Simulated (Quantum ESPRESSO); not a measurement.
# 2H-VSe2, 1 layer: cutoff convergence, part 2 of 4

Aim: how far one choice must go before the vacuum level and the energy of 2H-VSe2, 1 layer stand still, and what it costs.

Quantum ESPRESSO 7.5; plane-wave DFT, PBE, GBRV ultrasoft pseudopotentials.

So far. Step 2 (Ground state: ecutwfc 60 Ry, ecutrho 300 Ry): Inside the slab this potential holds the local part of the pseudopotentials, which can be repulsive at the nuclei; only its value in the vacuum has a meaning of its own.

## 3. Self-consistent run: ecutwfc 50 Ry, ecutrho 250 Ry

Input file c1.in:

```
&control
  prefix = 'c1'
  outdir = './out'
  pseudo_dir = './pseudo'
  calculation = 'scf'
  tprnfor = .true.
/
&system
  ibrav = 0
  nat = 3
  ntyp = 2
  ecutwfc = 50
  ecutrho = 250
  occupations = 'smearing'
  smearing = 'fd'
  degauss = 0.004
  assume_isolated = 'esm'
  esm_bc = 'bc1'
  nspin = 2
  starting_magnetization(2) = 0.17
/
&electrons
  conv_thr = 1e-07
  mixing_beta = 0.4
  electron_maxstep = 120
  mixing_mode = 'local-TF'
/
ATOMIC_SPECIES
  Se  78.9710  se_pbe_v1.uspp.F.UPF
  V   50.9415  v_pbe_v1.4.uspp.F.UPF
CELL_PARAMETERS angstrom
  3.33000000000000 0.00000000000000 0.00000000000000
  -1.66500000000000 2.88386459460218 0.00000000000000
  0.00000000000000 0.00000000000000 20.49176688798093
ATOMIC_POSITIONS crystal
  Se  0.333333333333 0.666666666667 -0.085199263369
  V   0.000000000000 0.000000000000 0.000000000000
  Se  0.333333333333 0.666666666667 0.085199263369
K_POINTS automatic
  12 12 1 0 0 0
```

Command:

```sh
$ OMP_NUM_THREADS=1 mpirun -n 4 pw.x -nk 4 -in c1.in > c1.out
```

The log of the run:

```text
[banner, memory and clock lines left out]
Program PWSCF v.7.5 starts
[...]
Message from routine setup:
[...]
number of electrons       =        25.00
     number of Kohn-Sham states=           17
     kinetic-energy cutoff     =      50.0000  Ry
     charge density cutoff     =     250.0000  Ry
[...]
number of k points=    19  Fermi-Dirac smearing, width (Ry)=  0.0040
[...]
Dense  grid:    88611 G-vectors     FFT dimensions: (  32,  32, 200)
[...]
negative rho (up, down):  1.185E-03 8.352E-04
     Starting wfcs are   18 randomized atomic wfcs
[...]
negative rho (up, down):  7.049E-04 8.832E-04
[...]
estimated scf accuracy    <       0.10590733 Ry
     total magnetization       =     1.00 Bohr mag/cell
     absolute magnetization    =     1.84 Bohr mag/cell
[...]
negative rho (up, down):  2.432E-04 1.393E-03
[...]
estimated scf accuracy    <       0.06503322 Ry
     total magnetization       =     1.00 Bohr mag/cell
     absolute magnetization    =     1.76 Bohr mag/cell
[...]
negative rho (up, down):  2.186E-04 1.440E-03
[...]
estimated scf accuracy    <       0.01833166 Ry
     total magnetization       =     0.99 Bohr mag/cell
     absolute magnetization    =     1.58 Bohr mag/cell
[...]
negative rho (up, down):  3.936E-04 1.223E-03
[...]
estimated scf accuracy    <       0.00618192 Ry
     total magnetization       =     0.99 Bohr mag/cell
     absolute magnetization    =     1.53 Bohr mag/cell
[...]
negative rho (up, down):  4.722E-04 1.153E-03
[...]
estimated scf accuracy    <       0.00321130 Ry
     total magnetization       =     0.99 Bohr mag/cell
     absolute magnetization    =     1.55 Bohr mag/cell
[...]
negative rho (up, down):  4.689E-04 1.155E-03
[...]
estimated scf accuracy    <       0.00151327 Ry
     total magnetization       =     0.99 Bohr mag/cell
     absolute magnetization    =     1.50 Bohr mag/cell
[...]
negative rho (up, down):  3.976E-04 1.227E-03
[...]
estimated scf accuracy    <       0.00075979 Ry
     total magnetization       =     0.99 Bohr mag/cell
     absolute magnetization    =     1.48 Bohr mag/cell
[...]
negative rho (up, down):  1.463E-03 2.306E-03
[...]
estimated scf accuracy    <       0.00051910 Ry
     total magnetization       =     0.99 Bohr mag/cell
     absolute magnetization    =     1.50 Bohr mag/cell
[...]
negative rho (up, down):  1.095E-03 1.892E-03
[...]
estimated scf accuracy    <       0.00029607 Ry
     total magnetization       =     0.99 Bohr mag/cell
     absolute magnetization    =     1.49 Bohr mag/cell
[...]
negative rho (up, down):  1.744E-03 2.516E-03
[...]
estimated scf accuracy    <       0.00014439 Ry
     total magnetization       =     0.99 Bohr mag/cell
     absolute magnetization    =     1.48 Bohr mag/cell
[...]
negative rho (up, down):  1.267E-03 2.036E-03
[...]
estimated scf accuracy    <       0.00004332 Ry
     total magnetization       =     0.99 Bohr mag/cell
     absolute magnetization    =     1.49 Bohr mag/cell
[...]
negative rho (up, down):  7.315E-04 1.498E-03
[...]
estimated scf accuracy    <       0.00001049 Ry
     total magnetization       =     0.99 Bohr mag/cell
     absolute magnetization    =     1.49 Bohr mag/cell
[...]
negative rho (up, down):  7.679E-04 1.534E-03
[...]
estimated scf accuracy    <       0.00000299 Ry
     total magnetization       =     0.99 Bohr mag/cell
     absolute magnetization    =     1.49 Bohr mag/cell
[...]
negative rho (up, down):  7.380E-04 1.503E-03
[...]
estimated scf accuracy    <       0.00000093 Ry
     total magnetization       =     0.99 Bohr mag/cell
     absolute magnetization    =     1.49 Bohr mag/cell
[...]
negative rho (up, down):  7.428E-04 1.504E-03
[...]
estimated scf accuracy    <       0.00000035 Ry
     total magnetization       =     0.99 Bohr mag/cell
     absolute magnetization    =     1.49 Bohr mag/cell
[...]
negative rho (up, down):  7.449E-04 1.506E-03
[...]
the Fermi energy is    -5.2892 ev
!    total energy              =    -232.41781274 Ry
     estimated scf accuracy    <       0.00000004 Ry
     smearing contrib. (-TS)   =      -0.00020633 Ry
     internal energy E=F+TS    =    -232.41760641 Ry
[...]
one-electron contribution =     579.82597735 Ry
     hartree contribution      =    -293.24730832 Ry
     xc contribution           =     -78.90678364 Ry
     ewald contribution        =    -440.08949179 Ry
     total magnetization       =     0.99 Bohr mag/cell
     absolute magnetization    =     1.49 Bohr mag/cell
     convergence has been achieved in  16 iterations
     negative rho (up, down):  7.449E-04 1.506E-03
[...]
Total force =     0.090760     Total SCF correction =     0.000471
[...]
```

Elapsed: 56 s, on 4 MPI ranks of Arm Neoverse V2, shared host; peak memory 0.8 GiB; 3.7 min of CPU time.

Numbers from this step:

```
free energy                                                    : -3162.2054 eV
energy at zero smearing                                        : -3162.2040 eV
Fermi energy                                                   : -5.289 eV
absolute magnetization                                         : 1.49 μB
site moments                                                   : -0.0911, 1.023, -0.0911 μB
vacuum line at the lower end of the cell, over the Fermi level : 5.289 eV
vacuum line at the upper end of the cell, over the Fermi level : 5.289 eV
```

The program's own clock; routines nest. Time by routine:

```csv
routine,wall time (s),calls
PWSCF,55.5,1
electrons,53.44,1
c_bands,34.88,17
cegterg,30.18,170
h_psi,23.72,1026
fftw,21.03,20908
vloc_psi,20.19,1026
sum_band,8.23,17
mix_rho,5.14,17
ffts,2.94,1661
newd,2.71,17
v_of_rho,2.53,17
calbec,2.27,1236
add_vuspsi,1.76,1026
```

Counted from each run's own zero (the Fermi level), the vacuum level differs from the first run's by -2 meV.

## 4. Self-consistent run: ecutwfc 40 Ry, ecutrho 200 Ry

c2.in, as its differences from the input of step 3:

```diff
@@ -1,3 +1,3 @@
 &control
-  prefix = 'c1'
+  prefix = 'c2'
   outdir = './out'
@@ -11,4 +11,4 @@
   ntyp = 2
-  ecutwfc = 50
-  ecutrho = 250
+  ecutwfc = 40
+  ecutrho = 200
   occupations = 'smearing'
```

Command:

```sh
$ OMP_NUM_THREADS=1 mpirun -n 4 pw.x -nk 4 -in c2.in > c2.out
```

The log of the run:

```text
[banner, memory and clock lines left out]
Program PWSCF v.7.5 starts
[...]
Message from routine setup:
[...]
number of electrons       =        25.00
     number of Kohn-Sham states=           17
     kinetic-energy cutoff     =      40.0000  Ry
     charge density cutoff     =     200.0000  Ry
[...]
number of k points=    19  Fermi-Dirac smearing, width (Ry)=  0.0040
[...]
Dense  grid:    63385 G-vectors     FFT dimensions: (  30,  30, 180)
[...]
negative rho (up, down):  1.156E-03 8.381E-04
     Starting wfcs are   18 randomized atomic wfcs
[...]
negative rho (up, down):  8.189E-04 1.093E-03
[...]
estimated scf accuracy    <       0.11223527 Ry
     total magnetization       =     1.00 Bohr mag/cell
     absolute magnetization    =     1.84 Bohr mag/cell
[...]
negative rho (up, down):  3.145E-04 1.793E-03
[...]
estimated scf accuracy    <       0.06914343 Ry
     total magnetization       =     1.00 Bohr mag/cell
     absolute magnetization    =     1.76 Bohr mag/cell
[...]
negative rho (up, down):  3.001E-04 1.832E-03
[...]
estimated scf accuracy    <       0.01715735 Ry
     total magnetization       =     0.99 Bohr mag/cell
     absolute magnetization    =     1.57 Bohr mag/cell
[...]
negative rho (up, down):  5.028E-04 1.565E-03
[...]
estimated scf accuracy    <       0.00567008 Ry
     total magnetization       =     0.99 Bohr mag/cell
     absolute magnetization    =     1.53 Bohr mag/cell
[...]
negative rho (up, down):  6.071E-04 1.465E-03
[...]
estimated scf accuracy    <       0.00318793 Ry
     total magnetization       =     0.99 Bohr mag/cell
     absolute magnetization    =     1.57 Bohr mag/cell
[...]
negative rho (up, down):  6.143E-04 1.458E-03
[...]
estimated scf accuracy    <       0.00166062 Ry
     total magnetization       =     0.99 Bohr mag/cell
     absolute magnetization    =     1.49 Bohr mag/cell
[...]
negative rho (up, down):  5.129E-04 1.565E-03
[...]
estimated scf accuracy    <       0.00121458 Ry
     total magnetization       =     0.99 Bohr mag/cell
     absolute magnetization    =     1.47 Bohr mag/cell
[...]
negative rho (up, down):  1.280E-03 2.347E-03
[...]
estimated scf accuracy    <       0.00054641 Ry
     total magnetization       =     0.99 Bohr mag/cell
     absolute magnetization    =     1.49 Bohr mag/cell
[...]
negative rho (up, down):  5.745E-04 1.586E-03
[...]
estimated scf accuracy    <       0.00043069 Ry
     total magnetization       =     0.99 Bohr mag/cell
     absolute magnetization    =     1.47 Bohr mag/cell
[...]
negative rho (up, down):  1.713E-03 2.711E-03
[...]
estimated scf accuracy    <       0.00011444 Ry
     total magnetization       =     0.99 Bohr mag/cell
     absolute magnetization    =     1.49 Bohr mag/cell
[...]
negative rho (up, down):  1.263E-03 2.267E-03
[...]
estimated scf accuracy    <       0.00021223 Ry
     total magnetization       =     0.99 Bohr mag/cell
     absolute magnetization    =     1.50 Bohr mag/cell
[...]
negative rho (up, down):  8.413E-04 1.839E-03
[...]
estimated scf accuracy    <       0.00008144 Ry
     total magnetization       =     0.99 Bohr mag/cell
     absolute magnetization    =     1.49 Bohr mag/cell
[...]
negative rho (up, down):  8.287E-04 1.830E-03
[...]
estimated scf accuracy    <       0.00000741 Ry
     total magnetization       =     0.99 Bohr mag/cell
     absolute magnetization    =     1.49 Bohr mag/cell
[...]
negative rho (up, down):  7.713E-04 1.780E-03
[...]
estimated scf accuracy    <       0.00000572 Ry
     total magnetization       =     0.99 Bohr mag/cell
     absolute magnetization    =     1.49 Bohr mag/cell
[...]
negative rho (up, down):  7.252E-04 1.746E-03
[...]
estimated scf accuracy    <       0.00000115 Ry
     total magnetization       =     0.99 Bohr mag/cell
     absolute magnetization    =     1.49 Bohr mag/cell
[...]
negative rho (up, down):  7.279E-04 1.744E-03
[...]
estimated scf accuracy    <       0.00000355 Ry
     total magnetization       =     0.99 Bohr mag/cell
     absolute magnetization    =     1.49 Bohr mag/cell
[...]
negative rho (up, down):  7.300E-04 1.746E-03
[...]
estimated scf accuracy    <       0.00000043 Ry
     total magnetization       =     0.99 Bohr mag/cell
     absolute magnetization    =     1.49 Bohr mag/cell
[...]
negative rho (up, down):  7.370E-04 1.755E-03
[...]
the Fermi energy is    -5.2884 ev
!    total energy              =    -232.41759917 Ry
     estimated scf accuracy    <       0.00000005 Ry
     smearing contrib. (-TS)   =      -0.00020663 Ry
     internal energy E=F+TS    =    -232.41739253 Ry
[...]
one-electron contribution =     579.82147863 Ry
     hartree contribution      =    -293.24221311 Ry
     xc contribution           =     -78.90716626 Ry
     ewald contribution        =    -440.08949179 Ry
     total magnetization       =     0.99 Bohr mag/cell
     absolute magnetization    =     1.49 Bohr mag/cell
     convergence has been achieved in  18 iterations
     negative rho (up, down):  7.370E-04 1.755E-03
[...]
Total force =     0.091139     Total SCF correction =     0.000297
[...]
```

It took 41 s on 4 MPI ranks; peak memory 0.55 GiB.

Read from the output:

| Quantity | Value |
| --- | --- |
| free energy | -3162.2025 eV |
| energy at zero smearing | -3162.2011 eV |
| Fermi energy | -5.288 eV |
| vacuum line at the lower end of the cell, over the Fermi level | 5.288 eV |
| vacuum line at the upper end of the cell, over the Fermi level | 5.288 eV |

The program's own clock; routines nest. Time by routine:

```csv
routine,wall time (s),calls
PWSCF,40.12,1
electrons,38.6,1
c_bands,24.23,19
cegterg,21.58,190
h_psi,15.61,1054
vloc_psi,12.46,1054
fftw,12.41,23984
sum_band,6.1,19
mix_rho,3.9,19
newd,2.2,19
v_of_rho,2.16,19
calbec,2.02,1284
ffts,1.78,1933
add_vuspsi,1.55,1054
```

Counted from each run's own zero (the Fermi level), the vacuum level differs from the first run's by -3 meV.

## 5. SCF with pw.x: ecutwfc 34 Ry, ecutrho 170 Ry

c3.in, as its differences from the input of step 4:

```diff
@@ -1,3 +1,3 @@
 &control
-  prefix = 'c2'
+  prefix = 'c3'
   outdir = './out'
@@ -11,4 +11,4 @@
   ntyp = 2
-  ecutwfc = 40
-  ecutrho = 200
+  ecutwfc = 34
+  ecutrho = 170
   occupations = 'smearing'
```

Command:

```sh
$ OMP_NUM_THREADS=1 mpirun -n 4 pw.x -nk 4 -in c3.in > c3.out
```

The log of the run:

```text
[banner, memory and clock lines left out]
Program PWSCF v.7.5 starts
[...]
Message from routine setup:
[...]
number of electrons       =        25.00
     number of Kohn-Sham states=           17
     kinetic-energy cutoff     =      34.0000  Ry
     charge density cutoff     =     170.0000  Ry
[...]
number of k points=    19  Fermi-Dirac smearing, width (Ry)=  0.0040
[...]
Dense  grid:    49679 G-vectors     FFT dimensions: (  27,  27, 162)
[...]
negative rho (up, down):  1.624E-03 1.177E-03
     Starting wfcs are   18 randomized atomic wfcs
[...]
negative rho (up, down):  1.125E-03 1.504E-03
[...]
estimated scf accuracy    <       0.11670333 Ry
     total magnetization       =     1.00 Bohr mag/cell
     absolute magnetization    =     1.84 Bohr mag/cell
[...]
negative rho (up, down):  3.986E-04 2.556E-03
[...]
estimated scf accuracy    <       0.07357417 Ry
     total magnetization       =     1.00 Bohr mag/cell
     absolute magnetization    =     1.76 Bohr mag/cell
[...]
negative rho (up, down):  4.480E-04 2.519E-03
[...]
estimated scf accuracy    <       0.01589930 Ry
     total magnetization       =     0.99 Bohr mag/cell
     absolute magnetization    =     1.56 Bohr mag/cell
[...]
negative rho (up, down):  7.107E-04 2.158E-03
[...]
estimated scf accuracy    <       0.00605182 Ry
     total magnetization       =     0.99 Bohr mag/cell
     absolute magnetization    =     1.53 Bohr mag/cell
[...]
negative rho (up, down):  8.354E-04 2.031E-03
[...]
estimated scf accuracy    <       0.00302756 Ry
     total magnetization       =     0.99 Bohr mag/cell
     absolute magnetization    =     1.57 Bohr mag/cell
[...]
negative rho (up, down):  8.411E-04 2.035E-03
[...]
estimated scf accuracy    <       0.00203076 Ry
     total magnetization       =     0.99 Bohr mag/cell
     absolute magnetization    =     1.49 Bohr mag/cell
[...]
negative rho (up, down):  9.327E-04 2.271E-03
[...]
estimated scf accuracy    <       0.00168771 Ry
     total magnetization       =     0.99 Bohr mag/cell
     absolute magnetization    =     1.49 Bohr mag/cell
[...]
negative rho (up, down):  1.108E-03 2.459E-03
[...]
estimated scf accuracy    <       0.00262288 Ry
     total magnetization       =     0.99 Bohr mag/cell
     absolute magnetization    =     1.47 Bohr mag/cell
[...]
negative rho (up, down):  1.048E-03 2.487E-03
[...]
estimated scf accuracy    <       0.00161301 Ry
     total magnetization       =     0.99 Bohr mag/cell
     absolute magnetization    =     1.47 Bohr mag/cell
[...]
negative rho (up, down):  1.801E-03 3.244E-03
[...]
estimated scf accuracy    <       0.00252706 Ry
     total magnetization       =     0.99 Bohr mag/cell
     absolute magnetization    =     1.48 Bohr mag/cell
[...]
negative rho (up, down):  1.748E-03 3.079E-03
[...]
estimated scf accuracy    <       0.00109294 Ry
     total magnetization       =     0.99 Bohr mag/cell
     absolute magnetization    =     1.49 Bohr mag/cell
[...]
negative rho (up, down):  1.220E-03 2.568E-03
[...]
estimated scf accuracy    <       0.00001997 Ry
     total magnetization       =     0.99 Bohr mag/cell
     absolute magnetization    =     1.48 Bohr mag/cell
[...]
negative rho (up, down):  1.168E-03 2.525E-03
[...]
estimated scf accuracy    <       0.00000930 Ry
     total magnetization       =     0.99 Bohr mag/cell
     absolute magnetization    =     1.49 Bohr mag/cell
[...]
negative rho (up, down):  9.687E-04 2.339E-03
[...]
estimated scf accuracy    <       0.00000441 Ry
     total magnetization       =     0.99 Bohr mag/cell
     absolute magnetization    =     1.49 Bohr mag/cell
[...]
negative rho (up, down):  9.715E-04 2.340E-03
[...]
estimated scf accuracy    <       0.00000590 Ry
     total magnetization       =     0.99 Bohr mag/cell
     absolute magnetization    =     1.49 Bohr mag/cell
[...]
negative rho (up, down):  9.703E-04 2.339E-03
[...]
estimated scf accuracy    <       0.00000055 Ry
     total magnetization       =     0.99 Bohr mag/cell
     absolute magnetization    =     1.49 Bohr mag/cell
[...]
negative rho (up, down):  9.684E-04 2.338E-03
[...]
estimated scf accuracy    <       0.00000044 Ry
     total magnetization       =     0.99 Bohr mag/cell
     absolute magnetization    =     1.49 Bohr mag/cell
[...]
negative rho (up, down):  9.678E-04 2.338E-03
[...]
estimated scf accuracy    <       0.00000036 Ry
     total magnetization       =     0.99 Bohr mag/cell
     absolute magnetization    =     1.49 Bohr mag/cell
[...]
negative rho (up, down):  9.692E-04 2.339E-03
[...]
the Fermi energy is    -5.2900 ev
!    total energy              =    -232.41652520 Ry
     estimated scf accuracy    <       0.00000009 Ry
     smearing contrib. (-TS)   =      -0.00020792 Ry
     internal energy E=F+TS    =    -232.41631728 Ry
[...]
one-electron contribution =     579.83163051 Ry
     hartree contribution      =    -293.24963098 Ry
     xc contribution           =     -78.90882501 Ry
     ewald contribution        =    -440.08949179 Ry
     total magnetization       =     0.99 Bohr mag/cell
     absolute magnetization    =     1.49 Bohr mag/cell
     convergence has been achieved in  19 iterations
     negative rho (up, down):  9.692E-04 2.339E-03
[...]
Total force =     0.090530     Total SCF correction =     0.000787
[...]
```

Elapsed: 35 s, on 4 MPI ranks; peak memory 0.45 GiB; 2.3 min of CPU time.

Read from the output:

```
free energy                                                    : -3162.1879 eV
energy at zero smearing                                        : -3162.1865 eV
Fermi energy                                                   : -5.29 eV
vacuum line at the lower end of the cell, over the Fermi level : 5.290 eV
vacuum line at the upper end of the cell, over the Fermi level : 5.290 eV
```

The program's own clock; routines nest. Time by routine:

```csv
routine,wall time (s),calls
PWSCF,34.45,1
electrons,33.17,1
c_bands,20.8,20
cegterg,18.45,200
h_psi,14.09,994
fftw,12.24,24716
vloc_psi,11.8,994
sum_band,5.18,20
mix_rho,3.68,20
ffts,1.98,2294
newd,1.81,20
v_of_rho,1.71,20
calbec,1.49,1234
add_vuspsi,1.13,994
```

Counted from each run's own zero (the Fermi level), the vacuum level differs from the first run's by -2 meV.

(Part 2 of 4 ends here.)

[Logs are printed without paths, hosts, clocks, repeated set-up lines and the standing remarks that a program may print on its own settings, such as how far it seeks lower states.]

[Hosts, paths, dates, database ids (printed as entryN), source tags and the programs' standing remarks are cut or masked in the printed files.]

[Maps of the electrostatic potential energy from the unnamed code leave out the sawtooth potential of an applied field or a dipole correction, so their vacuum need not be flat; planar profiles and work functions include it.]
